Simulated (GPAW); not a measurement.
Records of electronic-structure calculations.

```json
{"subject": "STM contrast on 1T-PbBrI monolayer", "lattice_ang": [[4.5711, -0.0, 0.0], [-2.2856, 3.9587, 0.0], [0.0, 0.0, 17.5196]], "atoms": [["I", 0.6667, 0.3333, 0.3996], ["Pb", 1.0, 0.0, 0.5093], ["Br", 0.3333, 0.6667, 0.6004]], "method": "GPAW, PAW setups; slab in vacuum (and 1 further level or step)", "program": "GPAW 26.7.0", "settings_of_one_run": "mode pw, cutoff 400 eV, PBE, k mesh (9, 9), fermi-dirac smearing, smearing width 0.05 eV, nbands 200, dipole on, probe 4.8 Å, height 4 Å, vac 7 Å, STM (-1.5, 2) V", "cost": "2 runs, 11 min in all on 1 thread of AMD EPYC 9R14 (Zen 4), shared host (the runs of this entry)", "notes": "The levels nearest the Fermi level on the mesh lie 2.69 eV apart, so the slab is gapped there: the smearing puts the Fermi level inside the gap, and from either face the ionisation energy is the work function plus 1.7 eV. Both are Kohn-Sham levels on the mesh, and semilocal gaps are too small, so the affinity tends to come out too large and the ionisation energy too small. The images are of Tersoff-Hamann type: an s-wave tip, no tip-sample forces, heights closer than in a microscope. The relaxation of atoms and cell ran in a fully periodic cell without the dipole layer, so the atoms of this polar layer felt a small spurious field. The layer’s cell and atoms come from the relaxation; spin-orbit coupling and temperature are left out.", "results": {"work_function_upper_and_lower_face_fermi_level_placed_in_the_gap_by_the_smearing": "5.162 and 4.937 eV", "ionisation_energy_from_the_upper_face_highest_filled_level_on_the_mesh": "6.87 eV", "electron_affinity_from_the_upper_face_lowest_empty_kohn_sham_level_on_the_mesh": "4.18 eV", "dipole_along_the_normal": "-0.0223 e Å", "corrugation_at_2_v": "0.264 Å"}}
```

[Logs are printed without paths, hosts, clocks, repeated set-up lines and the standing remarks that a program may print on its own settings, such as how far it seeks lower states.]

[Hosts, paths, dates, database ids (printed as entryN), source tags and the programs' standing remarks are cut or masked in the printed files.]
